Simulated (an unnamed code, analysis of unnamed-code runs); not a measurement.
## Spin states of V_Al in AlP (F-43m)

Aim: which arrangement of moments on the neighbours of V_Al in AlP (F-43m) lies lowest at charge 0? Model: a cell of 64 host atoms with 1 Al taken out, one relaxed structure.

Main program and level: unnamed code; plane-wave PAW DFT, PBE; single point of a defect supercell from a chosen pattern of moments, total moment held.

### Step 1. The structure

The cell holds 63 atoms: 31 Al and 32 P. Its edges and angles: a = 11.014 Å, b = 11.014 Å, c = 11.014 Å, α = 90.0°, β = 90.0°, γ = 90.0°. It derives from AlP (space group F-43m). Nearest the centre at fractional (0.500, 0.500, 0.500): P8 at 2.44 Å, P53 at 2.44 Å, P46 at 2.44 Å, P31 at 2.45 Å, Al34 at 3.88 Å, Al19 at 3.88 Å, Al12 at 3.88 Å, Al51 at 3.88 Å.

The cell's shortest repeat is 11.0 Å.

### Step 2. The first start

Dangling bonds can carry their moments parallel or opposed, and an SCF tends to stay where it starts, so several patterns are tried without symmetry.

Starting moments of +1, −1 or 0 μB sit on P8, P53, P46 and P31; their sum is held.

File signs.q0_M3.pbe.0/input.yaml:

```yaml
crystal:
  lattice:
    - [11.01445076, 0.0, 0.0]
    - [0.0, 0.0, -11.01445076]
    - [0.0, 11.01445076, 0.0]
  atoms:
    - { symbol: Al, position: [0.00016459098, 0.00025301966, 0.00053958604] }
    - { symbol: Al, position: [0.0002030431, 0.25030512106, 0.25059792077] }
    - { symbol: Al, position: [0.25021900958, 0.00029493807, 0.25059019921] }
    - { symbol: Al, position: [0.25022421649, 0.25030392904, 0.00057261367] }
    - { symbol: P, position: [0.12518956362, 0.12527423693, 0.37523981969] }
    - { symbol: P, position: [0.12519807791, 0.3749420921, 0.12556914965] }
    - { symbol: P, position: [0.37486653424, 0.12527243759, 0.12555827705] }
    - { symbol: P, position: [0.37214963881, 0.37223853348, 0.37252248114], spin: 1.0 }
    - { symbol: Al, position: [0.00016610498, 0.00025201771, 0.5005470378] }
    - { symbol: Al, position: [0.00012383349, 0.25030946487, 0.7504833298] }
    - { symbol: Al, position: [0.25022518141, 0.00022115638, 0.7504896363] }
    - { symbol: Al, position: [0.25090154764, 0.25098172296, 0.50131987092] }
    - { symbol: P, position: [0.12510697198, 0.12519932054, 0.87559359408] }
    - { symbol: P, position: [0.12488235718, 0.3750723299, 0.62571853175] }
    - { symbol: P, position: [0.37499344181, 0.1249659462, 0.62572009791] }
    - { symbol: P, position: [0.37499036603, 0.37507349435, 0.87582541007] }
    - { symbol: Al, position: [0.000168719, 0.50024462916, 0.00054416517] }
    - { symbol: Al, position: [0.0001262752, 0.75020044003, 0.25059120344] }
    - { symbol: Al, position: [0.25090007607, 0.50104323303, 0.25127004223] }
    - { symbol: Al, position: [0.2502193134, 0.75020194171, 0.00049801942] }
    - { symbol: P, position: [0.12487518063, 0.62543384595, 0.37535944379] }
    - { symbol: P, position: [0.1251098488, 0.87530977153, 0.12548192877] }
    - { symbol: P, position: [0.37498746473, 0.62543641795, 0.12524760745] }
    - { symbol: P, position: [0.37498596479, 0.87554523203, 0.37535684401] }
    - { symbol: Al, position: [0.00016600529, 0.50025025327, 0.50054135263] }
    - { symbol: Al, position: [0.00020239363, 0.7501959416, 0.75048831642] }
    - { symbol: Al, position: [0.25089932973, 0.49947336848, 0.74980906632] }
    - { symbol: Al, position: [0.25089580749, 0.74952571944, 0.49975199415] }
    - { symbol: P, position: [0.12518890887, 0.62555264731, 0.87551900819] }
    - { symbol: P, position: [0.12519356273, 0.87522859131, 0.62585221587] }
    - { symbol: P, position: [0.37214681578, 0.62827428212, 0.62855509518], spin: 0.0 }
    - { symbol: P, position: [0.37486751958, 0.87523256778, 0.87551823568] }
    - { symbol: Al, position: [0.50017533729, 0.0002495447, 0.00054259702] }
    - { symbol: Al, position: [0.50094300092, 0.2509824217, 0.2512703579] }
    - { symbol: Al, position: [0.75011692976, 0.00021893864, 0.25059710126] }
    - { symbol: Al, position: [0.75011094777, 0.25031157559, 0.00050004429] }
    - { symbol: P, position: [0.62534475382, 0.12496582905, 0.37536146552] }
    - { symbol: P, position: [0.62534603205, 0.37507543615, 0.12525645598] }
    - { symbol: P, position: [0.87522201194, 0.1252006988, 0.12548320741] }
    - { symbol: P, position: [0.87545260509, 0.37507647692, 0.37536008156] }
    - { symbol: Al, position: [0.50016873952, 0.00025099447, 0.50054056848] }
    - { symbol: Al, position: [0.49939752602, 0.25099608234, 0.74979769234] }
    - { symbol: Al, position: [0.75011010735, 0.00029620277, 0.75048193554] }
    - { symbol: Al, position: [0.74942177229, 0.2509992315, 0.49976337157] }
    - { symbol: P, position: [0.62547017236, 0.12528097231, 0.87551422263] }
    - { symbol: P, position: [0.62814811379, 0.37227388986, 0.62851972267], spin: 1.0 }
    - { symbol: P, position: [0.87513593636, 0.1252838185, 0.62583837464] }
    - { symbol: P, position: [0.87513980653, 0.37495289111, 0.87551277488] }
    - { symbol: Al, position: [0.50016833432, 0.50025026315, 0.00054072279] }
    - { symbol: Al, position: [0.4993837879, 0.74951840694, 0.25127535343] }
    - { symbol: Al, position: [0.74943172778, 0.49948247701, 0.25127560473] }
    - { symbol: Al, position: [0.75011570096, 0.75019574176, 0.00057366568] }
    - { symbol: P, position: [0.62816638296, 0.62825651966, 0.37253765654], spin: -1.0 }
    - { symbol: P, position: [0.62547937261, 0.8752231508, 0.12556981757] }
    - { symbol: P, position: [0.8751456684, 0.62555369106, 0.12556110885] }
    - { symbol: P, position: [0.8751457089, 0.87523003797, 0.37523906587] }
    - { symbol: Al, position: [0.50094640702, 0.74952115459, 0.74980914651] }
    - { symbol: Al, position: [0.74942443748, 0.50102473568, 0.74979646292] }
    - { symbol: Al, position: [0.74943388063, 0.74951547783, 0.5013129446] }
    - { symbol: P, position: [0.62534579917, 0.62542917206, 0.87582590687] }
    - { symbol: P, position: [0.62534795093, 0.87553630968, 0.62571734875] }
    - { symbol: P, position: [0.87545439403, 0.62543019485, 0.62571853595] }
    - { symbol: P, position: [0.87522007153, 0.87531103227, 0.87559176602] }
  host:
    repeats: [2, 2, 2]
    atoms:
      - { symbol: Al, position: [0.0, 0.0, 0.0] }
      - { symbol: Al, position: [0.0, 0.5, 0.5] }
      # ... 6 more atoms of the perfect host
  symmetry: { detect: false }
basis:
  ecutwfc: 420
  xc_grid: 2
hamiltonian:
  xc: pbe
kpoints:
  mp_grid: { grid: [1, 1, 1] }
magnetization:
  spin_polarized: true
  initial_magnetization: 1
  spin_locking: { lock_magnetization: hard }
scf:
  occupations: { method: fermi_dirac, width: 0.01 }
  max_iter: 100
  lower_state_search: "off"
output:
  forces: true
```

Started as:

```bash
> dft run input.yaml --threads 4 --pin off --max-ram 7536MiB --backend cpu --events-out ev --progress --plain --runs-dir out
```

Numbers of over 12 decimals in the logs are rounded to 6 here.

The log of the run:

```text
[... repeated set-up lines and file paths are left out, and long positions are rounded to six places ...]
Engine: dft, aarch64-unknown-linux-gnu
Pseudopotentials: kind: paw
Pseudopotential: Al, paw, valence charge 3, recommended cutoff 420 eV (normal), Al.paw
Pseudopotential: P, paw, valence charge 5, recommended cutoff 420 eV (normal), P.paw
Functional definition: PBE
  parameter kappa = 0.804
  parameter beta = 0.066725
  exchange = pbe_x(kappa = kappa, mu = beta*pi^2/3)
  correlation = pbe_c(beta = beta)
Crystal: 63 atoms, lattice volume = 1336.253 Å³
Basis set: ecut = 420 eV, 26001 PW (Γ), exchange–correlation on 150×150×150 points (8 copies of the dense FFT grid, shifted against one another)
Bands: 190, of which v1, the nominal top of the filled ones, is band 127 counted from 1 (126 counted from 0)
Symmetry: 1 space group operations
k-points: 1
Non-local potential: Al, projectors of the file, l = 0: 2, l = 1: 2, l = 2: 1
Non-local potential: P, projectors of the file, l = 0: 2, l = 1: 2, l = 2: 2
PAW form: soft (Blöchl's): semilocal exchange-correlation on the pseudo side does not see the compensation charge
PAW one-centre angular grid: Al, 110 points (default); XC on 64 Gauss nodes
PAW one-centre angular grid: P, 110 points (default); XC on 64 Gauss nodes
Initial density: superposition of atomic densities (chi_scale 0.1, normalization cell)
Starting moments: Σ|m| = 3 μB on 3 of 63 sites
Initial wavefunctions: pseudopotential atomic-orbital guess
Functional: x = pbe(κ = 0.804, μ = 0.219515), c = pbe(β = 0.066725)
SCF iter   1: F=—  HF=-40887.381974 eV  |F-HF|=—  |Δ(HF+E_count)|=         —  Δρ=2.36e-2 (↑2.35e-2 ↓2.36e-2)  dr2=4.08e1  dr2_m=1.56e-1  M=1.000 μB ∫|m|=2.662 μB  β_m=0.30  ethr=3.10e-3  ⟨swp⟩=8.5  Hψ=2093  notcnv=0  defer=54
preconditioner: auto → Resta (q_TF=auto, 2.067 Å⁻¹)  ε∞=4.5  [insulator: Δε(μ)=0.266 eV  Ē_g=8.684 eV  σ=0.010 eV  W_gap=1.00  n_scr=202 (ndim 8)  ℏωp=16.2 eV  f_vac=0.000  D(μ)=0.00/eV (n_scr^D=0)  ε∞_Penn≈4.5]
spin=Collinear: Resta preconditioning applied to the charge; magnetization (m = ρ↑ − ρ↓) channel mixes plain (no charge-response kernel on spin).
SCF iter   2: F=—  HF=-40881.151661 eV  |F-HF|=—  |Δ(HF+E_count)|=    6.23e0  Δρ=1.68e-2 (↑1.67e-2 ↓1.68e-2)  dr2=1.90e1  dr2_m=9.25e-2  M=1.000 μB ∫|m|=2.569 μB  β_m=0.30  ethr=3.10e-3  ⟨swp⟩=2.0  Hψ=589  notcnv=0  defer=113
SCF iter   3: F=—  HF=-40876.691438 eV  |F-HF|=—  |Δ(HF+E_count)|=    4.46e0  Δρ=5.50e-3 (↑5.50e-3 ↓5.34e-3)  dr2=1.36e0  dr2_m=5.46e-2  M=1.000 μB ∫|m|=2.591 μB  β_m=0.30  ethr=3.10e-3  ⟨swp⟩=3.0  Hψ=539  notcnv=0  defer=113
SCF iter   4: F=—  HF=-40876.675075 eV  |F-HF|=—  |Δ(HF+E_count)|=   1.64e-2  Δρ=3.75e-3 (↑3.75e-3 ↓3.75e-3)  dr2=5.24e-1  dr2_m=3.51e-2  M=1.000 μB ∫|m|=2.609 μB  β_m=0.30  ethr=5.39e-4  ⟨swp⟩=3.0  Hψ=455  notcnv=0  defer=112
SCF iter   5: F=—  HF=-40876.744831 eV  |F-HF|=—  |Δ(HF+E_count)|=   6.98e-2  Δρ=1.62e-3 (↑1.42e-3 ↓1.62e-3)  dr2=6.70e-2  dr2_m=2.13e-2  M=1.000 μB ∫|m|=2.619 μB  β_m=0.30  ethr=2.07e-4  ⟨swp⟩=4.0  Hψ=538  notcnv=0  defer=112
SCF iter   6: F=—  HF=-40876.772183 eV  |F-HF|=—  |Δ(HF+E_count)|=   2.74e-2  Δρ=1.17e-3 (↑1.17e-3 ↓1.11e-3)  dr2=1.23e-2  dr2_m=1.30e-2  M=1.000 μB ∫|m|=2.669 μB  β_m=0.30  ethr=2.65e-5  ⟨swp⟩=3.0  Hψ=432  notcnv=0  defer=112
SCF iter   7: F=—  HF=-40876.795937 eV  |F-HF|=—  |Δ(HF+E_count)|=   2.38e-2  Δρ=8.67e-4 (↑8.67e-4 ↓8.52e-4)  dr2=3.22e-3  dr2_m=8.24e-3  M=1.000 μB ∫|m|=2.689 μB  β_m=0.30  ethr=4.86e-6  ⟨swp⟩=2.5  Hψ=501  notcnv=0  defer=112
Mixer restart at iter 7: flushing history
spin-set hold released at iteration 7 (site moments contracting): the magnetisation degrees of freedom join the quasi-Newton model from the next iteration; the mixer history was flushed
SCF iter   8: F=—  HF=-40876.804210 eV  |F-HF|=—  |Δ(HF+E_count)|=   8.27e-3  Δρ=6.99e-4 (↑6.93e-4 ↓6.99e-4)  dr2=2.21e-3  dr2_m=5.45e-3  M=1.000 μB ∫|m|=2.710 μB  β_m=0.61  ethr=1.27e-6  ⟨swp⟩=2.0  Hψ=490  notcnv=0  defer=112
SCF iter   9: F=—  HF=-40876.820897 eV  |F-HF|=—  |Δ(HF+E_count)|=   1.67e-2  Δρ=2.20e-4 (↑2.20e-4 ↓1.97e-4)  dr2=3.61e-4  dr2_m=4.88e-4  M=1.000 μB ∫|m|=2.776 μB  β_m=0.77  ethr=8.74e-7  ⟨swp⟩=3.5  Hψ=754  notcnv=0  defer=112
SCF iter  10: F=—  HF=-40876.822800 eV  |F-HF|=—  |Δ(HF+E_count)|=   1.90e-3  Δρ=1.63e-4 (↑7.85e-5 ↓1.63e-4)  dr2=8.08e-4  dr2_m=1.62e-4  M=1.000 μB ∫|m|=2.792 μB  β_m=0.88  ethr=1.43e-7  ⟨swp⟩=3.5  Hψ=727  notcnv=0  defer=112
SCF iter  11: F=—  HF=-40876.823273 eV  |F-HF|=—  |Δ(HF+E_count)|=   4.73e-4  Δρ=6.27e-5 (↑6.27e-5 ↓2.97e-5)  dr2=1.92e-4  dr2_m=1.59e-5  M=1.000 μB ∫|m|=2.794 μB  β_m=0.81  ethr=1.43e-7  ⟨swp⟩=3.5  Hψ=622  notcnv=0  defer=112
SCF iter  12: F=—  HF=-40876.823326 eV  |F-HF|=—  |Δ(HF+E_count)|=   5.31e-5  Δρ=2.91e-5 (↑1.91e-5 ↓2.91e-5)  dr2=3.10e-5  dr2_m=5.77e-6  M=1.000 μB ∫|m|=2.793 μB  β_m=0.89  ethr=7.60e-8  ⟨swp⟩=2.0  Hψ=499  notcnv=0  defer=112
SCF iter  13: F=—  HF=-40876.822726 eV  |F-HF|=—  |Δ(HF+E_count)|=   6.00e-4  Δρ=9.83e-6 (↑7.62e-6 ↓9.83e-6)  dr2=3.77e-6  dr2_m=6.78e-7  M=1.000 μB ∫|m|=2.792 μB  β_m=0.95  ethr=1.22e-8  ⟨swp⟩=3.0  Hψ=664  notcnv=0  defer=112
SCF iter  14: F=—  HF=-40876.822729 eV  |F-HF|=—  |Δ(HF+E_count)|=   2.93e-6  Δρ=2.73e-6 (↑1.28e-6 ↓2.73e-6)  dr2=7.75e-7  dr2_m=1.38e-8  M=1.000 μB ∫|m|=2.792 μB  β_m=0.91  ethr=1.49e-9  ⟨swp⟩=3.0  Hψ=585  notcnv=0  defer=112
iter 15 did not close the SCF: its close was put off for a magnetic moment that had not settled (scf_convergence_deferred on its scf_iter line)
SCF iter  15: F=-40876.822729 eV  HF=-40876.822729 eV  |F-HF|=3.24e-8  |Δ(HF+E_count)|=   2.63e-8  Δρ=6.48e-7 (↑6.48e-7 ↓5.09e-7)  dr2=6.02e-8  dr2_m=7.07e-10  M=1.000 μB ∫|m|=2.792 μB  β_m=0.88  ethr=3.95e-11  ⟨swp⟩=3.0  Hψ=1262  notcnv=0
SCF iter  16: F=-40876.822729 eV  HF=-40876.822729 eV  |F-HF|=1.59e-9  |Δ(HF+E_count)|=   4.26e-9  Δρ=2.34e-7 (↑2.34e-7 ↓2.23e-7)  dr2=2.63e-9  dr2_m=2.69e-10  M=1.000 μB ∫|m|=2.792 μB  ethr=2.38e-11  ⟨swp⟩=2.0  Hψ=1101  notcnv=0
SCF 1 converged in 16 iterations: F = -40876.822729 eV  dr2 = 2.63e-9
[...]
SCF converged after 16 iterations
Stability checked in part: among states of this total moment the steps that led to this state did not find it unstable. No probe was made; neither looks for a lower state of another moment (fixed_total_moment; see scf.lower_state_search)
Magnetization: 1.0000 μB (127.0000 up, 126.0000 down)
Absolute magnetization: 2.8008 μB (∫|ρ↑−ρ↓|, with the PAW one-centre terms)
Spin contamination: 1.0097 ħ² per cell (⟨S²⟩ above its minimum at these occupations)
Per-site moments (μB) at R_I (Å): [(6.0578153541897514e-5, 0.983244), (-0.000113032, 0.981810), (-0.000113474, 0.981808), [... 60 left out ...]
Free energy (F): -40876.822729 eV
Harris-Foulkes:  -40876.822729 eV  (|F-HF|=1.59e-9)
Internal energy: -40876.822729 eV  (E = F + TS)
E sigma→0 (E₀):  -40876.822729 eV
Fermi energy:    5.037227 (↑ 5.019056, ↓ 5.082092) eV
--- Per-component energies (eV) ---
  E_band       = 78.006796
  E_kinetic    = 2962.182902
  E_local      = -2785.895702  (includes V_loc(G=0)·N_el)
  E_nonlocal   = 1409.900058
  E_hartree    = 844.201068
  E_xc         = -3198.768375
  E_vxc        = -2838.795459  (∫ρ·V_xc dr)
  E_paw        = -32711.226770  (= ΣΔE_a)
  E_vpaw       = -357.786801  (= ΣTr[D̂ρ^β])
  E_aug_tail   = 0.000032  (compensation charges beyond the density's cutoff)
  E_ewald      = -7397.215942
  E_smearing   = -0.000000  (= −TS)
  E_closure    = 0.000000  (closes the sum)
  Σ components = -40876.822729   (vs F -40876.822729, Δ=0.00e0)
--- Forces (eV/Å), atoms counted from 1 ---
  atom   1  Al     0.00034954    -0.00052350    -0.00048437
  atom   2  Al     0.00704666     0.00323886     0.00110546
  [... 5 atoms left out ...]
  atom   8  P      0.01519568     0.03436550    -0.01523609
  [... 3 atoms left out ...]
  atom  12  Al     0.01371048    -0.04633607    -0.01382216
  [... 6 atoms left out ...]
  atom  19  Al     0.01440036     0.03015376     0.03061499
  [... 11 atoms left out ...]
  atom  31  P      0.01517054    -0.01522605     0.03446842
  [... 2 atoms left out ...]
  atom  34  Al    -0.02996197     0.03011088    -0.01450247
  [... 9 atoms left out ...]
  atom  44  Al    -0.03005284     0.03000802    -0.01436953
  [... 1 atom left out ...]
  atom  46  P     -0.03427343    -0.01491737    -0.01485259
  [... 3 atoms left out ...]
  atom  50  Al    -0.06079369    -0.01835241    -0.01834302
  atom  51  Al     0.01831495    -0.01831572     0.06151172
  [... 1 atom left out ...]
  atom  53  P      0.06710920    -0.06730807    -0.06729013
  [... 10 atoms left out ...]
  max |Σ_I F_I| component: 6.06e-6 eV/Å
```

Run time: 16 s. Hardware: 4 threads of Arm Neoverse V2, shared host; peak memory 1.7 GiB; 63 s of CPU time.

Forces of up to 0.12 eV/Å remain, so this geometry is not at rest at this level.

### Step 3. All starts

The runs differ in the starting moments and the total held.

```csv
functional,start,total (μB),E = F + TS over the lowest (eV),P8,P53,P46,P31,∫|m| (μB)
PBE,1 -1 1 0,1,0.110,0.22,-0.27,0.22,0.22,2.80
PBE,0 1 1 1,3,0.000,0.27,0.27,0.27,0.27,3.22
PBE,1 1 0 -1,1,0.109,0.22,0.22,0.22,-0.27,2.80
PBE,1 1 0 1,3,0.000,0.27,0.27,0.27,0.27,3.22
PBE,0 1 0 0,1,0.110,0.22,0.22,-0.27,0.22,2.80
PBE,1 0 0 0,1,0.110,0.22,0.22,-0.27,0.22,2.80
```

### Step 4. What came out

```json
{
  "lowest total moment (PBE)": "3 μB",
  "next total moment (PBE)": "1 μB, 0.109 eV higher"
}
```

What this shows: Under PBE the 6 starts end in 2 distinct energies; a total of 3 μB lies lowest, 0.109 eV under 1 μB. In the lowest state the spheres of these neighbours hold 1.08 of the 3 μB, so most of the spin lies outside them or farther off. All runs stand on the structure relaxed at a total moment of 3 μB, which favours that state; relaxing each could change the order of states within some tenths of an eV. Keep in mind: sampling at the zone centre alone can move energies of charged and open-shell states by tenths of an eV or more in cells of this size; PBE makes the gap too small and tends to spread out bound carriers.

[Logs are printed without paths, hosts, clocks, repeated set-up lines and the standing remarks that a program may print on its own settings, such as how far it seeks lower states.]

[Hosts, paths, dates, database ids (printed as entryN), source tags and the programs' standing remarks are cut or masked in the printed files.]

[For some hosts the program warned that the k-mesh of the response run may be too coarse for force constants and the static dielectric constant; such warnings are not shown here.]
